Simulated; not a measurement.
# From LDA to G0W0: ZnGaAsSe (zincblende [110] superlattice) (Pmm2)

How far does one-shot GW move the LDA gap of ZnGaAsSe (zincblende [110] superlattice) (Pmm2)?

Calculated with an electronic-structure code; LDA, then G0W0 on it, plane waves, PAW.

Report form: the programs' logs are mostly left out.

The structure was built from a prototype and need not be the compound's stable phase.

## Step 1: The structure

The structure is orthorhombic, space group Pmm2 (No. 25). The conventional cell has a = 3.951 Å, b = 4.004 Å, c = 5.549 Å, α = 90.00°, β = 90.00°, γ = 90.00°. Zn has 2 As at 2.37 Å and 2 Se at 2.46 Å nearest. Se has 2 Zn at 2.46 Å and 2 Ga at 2.49 Å nearest. Nearest to Ga lie 2 As at 2.39 Å and 2 Se at 2.49 Å. Nearest to As lie 2 Zn at 2.37 Å and 2 Ga at 2.39 Å. It derives from ZnSe. Farther neighbours and most contacts between anions are not listed.

The structure was relaxed with LDA. The runs that relaxed it are not among those shown.

## Step 2: Bands along the symmetry lines

The cheap functional maps the bands first; the places of the edges decide which points the dearer methods must see.

This step: DFT, LDA, plane waves, PAW; PAW set soft_1.

The input, input.yaml:

```yaml
crystal:
  lattice:
    - [3.9505104482, 0.0, 0.0]
    - [0.0, 5.5491390833, 0.0001737521]
    - [0.0, 0.0001228615, 4.0037667313]
  atoms:
    - { symbol: Zn, position: [0.0, -0.0165961102, 0.2499566618] }
    - { symbol: Se, position: [0.5, 0.2475216495, 0.2500336111] }
    - { symbol: Ga, position: [0.5, 0.5139893716, 0.7500325306] }
    - { symbol: As, position: [0.0, 0.7550850892, 0.7499771965] }
kpoints:
  mp_grid: { grid: [6, 4, 6] }
  band_path:
    path:
      - [0.0, 0.0, 0.0]
      - [0.5, 0.0, 0.0]
      - [0.5, -0.5, 0.0]
      - [0.0, -0.5, 0.0]
      - [0.0, 0.0, 0.0]
      - [0.0, -0.5, 0.5]
      - [0.5, -0.5, 0.5]
      - [0.5, 0.0, 0.0]
      - [0.5, 0.0, 0.5]
      - [0.0, 0.0, 0.5]
      - [0.0, 0.0, 0.0]
    npoints: 10
hamiltonian:
  xc: lda
  pseudopotentials: { kind: paw, paw: { folder: soft_1 }, xc_functional: pbe }
scf:
  occupations: { method: fermi_dirac, width: 0.02 }
  n_extra_bands: 5
output:
  eigenvalues: true
  write_density: true
  write_potential: true
  elf: true
  volumetric_format: npy
```

On the command line:

```sh
> dft run input.yaml --threads 4 --pin off --max-ram 17510MiB --backend cpu --events-out ev --progress --plain --runs-dir out
```

Elapsed: 10 s, on 4 threads of Arm Neoverse V1, shared host; peak memory 0.54 GiB; 39 s of CPU time.

Numbers from this step:

```
filled bands         : 28
gap                  : 0.2826 eV
valence top at       : Γ
conduction bottom at : D
least direct gap     : 0.3657 eV
```

The gap is indirect, with the least direct gap 0.08 eV higher.

The electronic bands at the labelled points (eV, zero at the top of the highest nominally filled band):

```tsv
point	band 25	band 26	band 27	band 28	band 29	band 30	band 31	band 32
Γ	-2.88	-0.37	-0.30	0.00	0.37	1.68	2.34	4.14
halfway	-3.04	-2.94	-1.31	-0.13	1.41	3.08	4.30	4.46
Z	-3.81	-2.77	-2.51	-0.39	1.87	4.07	4.92	5.34
halfway	-2.88	-2.50	-1.77	-0.34	1.23	3.38	4.52	4.71
D	-2.48	-1.85	-0.78	-0.28	0.28	2.38	4.20	4.95
halfway	-2.66	-2.11	-1.70	-0.71	1.73	3.29	4.51	4.76
B	-2.83	-2.12	-1.55	-1.04	2.03	2.19	3.52	3.96
halfway	-2.62	-2.00	-0.82	-0.52	1.43	2.13	3.01	3.79
Γ	-2.88	-0.37	-0.30	0.00	0.37	1.68	2.34	4.14
halfway	-3.08	-2.28	-0.86	-0.79	1.62	2.64	4.22	5.19
A	-1.69	-1.34	-1.16	-1.07	1.20	1.67	4.67	5.04
halfway	-3.36	-3.27	-2.04	-1.83	3.15	3.29	4.46	4.54
E	-4.00	-3.87	-3.28	-2.89	3.96	4.05	5.23	5.49
halfway	-3.94	-2.73	-2.56	-1.53	1.88	3.12	3.84	5.58
Z	-3.81	-2.77	-2.51	-0.39	1.87	4.07	4.92	5.34
halfway	-3.57	-3.29	-2.55	-1.78	2.20	2.86	3.51	3.97
C2	-3.40	-3.27	-2.31	-2.17	1.27	1.60	2.19	2.68
halfway	-3.44	-3.11	-2.55	-2.37	2.81	2.90	3.43	3.87
Y2	-3.62	-3.21	-1.77	-1.13	2.70	3.57	4.96	5.62
halfway	-2.71	-2.48	-1.49	-0.54	2.10	2.57	4.32	4.45
Γ	-2.88	-0.37	-0.30	0.00	0.37	1.68	2.34	4.14
```

ELF in the cb plane at fractional x = 0.000, with atoms of Zn and As within 0.2 Å of it. It is the smooth field of the valence electrons, not physical close to the nuclei.

Ten even steps from '_' (0.00) to '@' (0.75), each cell a mean:
```
--..________::==%%@@%%@@@@##
==::______..--**@@@@%%%%@@@@
%%==::....::++@@@@##==++%%@@
@@**--::::--##@@%%==....++@@
@@##==----++%%@@##::....==%%
%%##--::::==##%%##==..::++%%
##++::....--**######****####
++--..____..==**####%%%%####
--..________::--**######**++
..____________..--==++++==--
________________..::::::....
____________________..______
____________________________
__..........________________
......::::......____________
::::::::::::::....________..
::::......::::::::........::
::::______..::::------------
::..________::--++**##****==
```
Columns run along c (4.0 Å), rows up along b (5.5 Å). Atoms in or near the plane, at fractional coordinates: Zn at (0.25, 0.98), As at (0.75, 0.76).

Electrostatic potential energy in the cb plane at fractional x = 0.000, with atoms of Zn and As within 0.2 Å of it. With pseudopotentials it is smooth inside the atoms' cores, unlike the true potential.

Ten even steps from '0' (-49 eV) to '9' (12 eV), each cell a mean:
```
73000058988889
85100268876678
88545688678866
89888887699986
89999997799986
89999997689976
99999998667767
99999999877788
99999999999999
99999999999999
99999999999999
99999999999999
99999999999999
99999999999999
99999999999999
99888899999999
98544689999999
85100268999999
73000058999999
```
Columns run along c (4.0 Å; values clipped at the 3rd and 97th percentile), rows up along b (5.5 Å). Atoms in or near the plane, at fractional coordinates: Zn at (0.25, 0.98), As at (0.75, 0.76).

## Step 3: The quasiparticle correction

Now the one-shot GW correction: screening in the RPA, then the self-energy of the levels asked for. This step takes PAW set soft_1 files.

This step: G0W0 on LDA, plane waves, PAW; PAW set soft_1.

input.yaml, the sections that differ from step 2:

```yaml
kpoints:
  mp_grid: { grid: [4, 4, 4] }
scf:
  occupations: { method: fixed }
gw:
  n_empty_bands: 170
  ecut_chi: 90.0
  qp_bands: [v2, c2]
  qp_kpoints: band_edges
  screening: { model: contour_deformation }
# crystal, hamiltonian: as in step 2
# output: removed
```

Run time: 2.9 min. Hardware: 4 threads; peak memory 0.99 GiB.

Numbers from this step:

| Item | Value |
| --- | --- |
| bands summed | 198 |
| RPA ε∞ on this mesh (eigenvalues) | 24.83, 32.30, 92.02 |
| plane waves in the screening matrix | 161 |
| q-points in the mesh | 64 |
| G0W0 gap on the mesh | 0.9846 eV |
| k of the valence top | 0, 0, 0 |
| k of the conduction bottom | -0.5, -0.5, 0 |
| starting gap on the mesh | 0.2742 eV |
| Z at the valence top | 0.7278 |
| Z at the conduction bottom | 0.7431 |
| least direct G0W0 gap on the computed points | 1.133 eV |

The gap on the mesh goes from 0.27 eV to 0.98 eV, a correction of +0.71 eV. Between the two edge states, bare exchange in place of the xc potential would open the gap by 6.06 eV, and correlation takes back 5.35 eV.

Limits: finite bands, cutoff and mesh; mesh may overstate the screening; no spin-orbit coupling; coarse k mesh. v1 is the top filled band, c1 the lowest empty one. Levels before and after the correction, in eV, zero at the valence-band top of each column:

```tsv
	conduction bottom	valence top
Kohn-Sham	0.27	0.00
G0W0	0.98	0.00
```

```tsv
	level	occupation	energy (eV)
Kohn-Sham	Γ v2	2	-0.296
Kohn-Sham	Γ v1	2	0.000
Kohn-Sham	Γ c1	0	0.358
Kohn-Sham	Γ c2	0	1.670
Kohn-Sham	(-0.5 -0.5 0) v2	2	-0.779
Kohn-Sham	(-0.5 -0.5 0) v1	2	-0.281
Kohn-Sham	(-0.5 -0.5 0) c1	0	0.274
Kohn-Sham	(-0.5 -0.5 0) c2	0	2.374
G0W0	Γ v2	2	-0.287
G0W0	Γ v1	2	0.000
G0W0	Γ c1	0	1.133
G0W0	Γ c2	0	2.172
G0W0	(-0.5 -0.5 0) v2	2	-0.791
G0W0	(-0.5 -0.5 0) v1	2	-0.307
G0W0	(-0.5 -0.5 0) c1	0	0.985
G0W0	(-0.5 -0.5 0) c2	0	3.190
```

How the two edges are built up, in eV (the quasiparticle level is the starting level plus Σx plus Σc less Vxc):

```tsv
run	edge	start	Σx	Σc	Vxc	Z	QP
G0W0	valence top	7.64	-19.05	1.74	-17.09	0.73	7.43
G0W0	conduction bottom	7.92	-9.80	-3.60	-13.90	0.74	8.41
```

## Step 4: Spin-orbit coupling

Spin-orbit coupling can split or shift the edges; a non-collinear run measures by how much.

This step: DFT, LDA with spin-orbit coupling, plane waves, PAW; PAW set soft_1.

The input, input.yaml:

```yaml
crystal:
  lattice:
    - [3.9505104482, 0.0, 0.0]
    - [0.0, 5.5491390833, 0.0001737521]
    - [0.0, 0.0001228615, 4.0037667313]
  atoms:
    - { symbol: Zn, position: [0.0, -0.0165961102, 0.2499566618] }
    - { symbol: Se, position: [0.5, 0.2475216495, 0.2500336111] }
    - { symbol: Ga, position: [0.5, 0.5139893716, 0.7500325306] }
    - { symbol: As, position: [0.0, 0.7550850892, 0.7499771965] }
kpoints:
  mp_grid: { grid: [6, 4, 6] }
  band_path:
    path:
      - [0.0, 0.0, 0.0]
      - [0.5, 0.0, 0.0]
      - [0.5, -0.5, 0.0]
      - [0.0, -0.5, 0.0]
      - [0.0, -0.5, 0.5]
      - [0.5, -0.5, 0.5]
      - [0.5, 0.0, 0.5]
      - [0.0, 0.0, 0.5]
    npoints: 1
hamiltonian:
  xc: lda
  pseudopotentials: { kind: paw_fr, paw: { folder: soft_1 }, xc_functional: pbe }
scf:
  occupations: { method: fermi_dirac, width: 0.02 }
  n_extra_bands: 10
magnetization:
  noncollinear: true
  spin_orbit: true
output:
  eigenvalues: true
  write_density: true
  write_potential: true
  elf: true
  volumetric_format: npy
```

Elapsed: 38 s, on 4 threads; peak memory 1.2 GiB.

Numbers from this step:

* gap: 0.2399 eV
* valence top at: Γ
* conduction bottom at: D
* least direct gap: 0.3289 eV

The gap stands −0.04 eV against LDA.

With spin-orbit coupling the LDA gap goes from 0.283 eV to 0.240 eV, a change of −0.043 eV, read at the same corners and edge points and on the mesh. Added to the G0W0 gap, 0.985 eV, it gives 0.942 eV.

## Step 5: Summary of results

```yaml
lda_gap: 0.28 eV, indirect
g0w0_gap_on_the_mesh: 0.98 eV, from k = Γ to k = (-0.500, -0.500, 0.000)
with_the_spin_orbit_change: 0.94 eV
gw_settings: 4×4×4 mesh, 170 empty bands, screening to 90 eV, PAW set soft_1 files
known_limits: not at the basis limit; mesh may overstate the screening; coarse k mesh
```

In words: The correction moves the gap on the mesh from 0.27 eV to 0.98 eV (+0.71 eV): the valence edge shifts by −0.21 eV and the conduction edge by +0.50 eV on the run's own scale. Z is 0.73 and 0.74 at the edges, as usual for well-defined quasiparticles. The GW step took 2.9 min, about 17 times the 10 s of the LDA step. Bands and cutoff are finite, so the gap is not at the basis limit. The miss can reach some tenths of an eV and take either sign; the mesh is an error of its own. The 4×4×4 mesh is coarse for this cell (its supercell is 16 Å along the shortest edge). The RPA ε∞ on it, from the LDA start, is 24.83, 32.30 and 92.02; such meshes misread the long-range screening, most where the gap is narrow. The RPA ε∞ on this mesh reaches over 25; with a narrow direct gap a coarse mesh can overstate it, and the correction is then too small.

[Paths, hosts, dates, memory and timing lines, banners, echoed tables and standing remarks are left out of the program output.]

[Logs are printed without paths, hosts, clocks, repeated set-up lines and the standing remarks that a program may print on its own settings, such as how far it seeks lower states.]

[Runs of the session that timed out or met a known fault of the program may be left out.]

[Cells called generated may have been cut or substituted from an entry of the Crystallography Open Database or the Materials Project.]

[Hosts, paths, dates, database ids (printed as entryN), source tags and the programs' standing remarks are cut or masked in the printed files.]
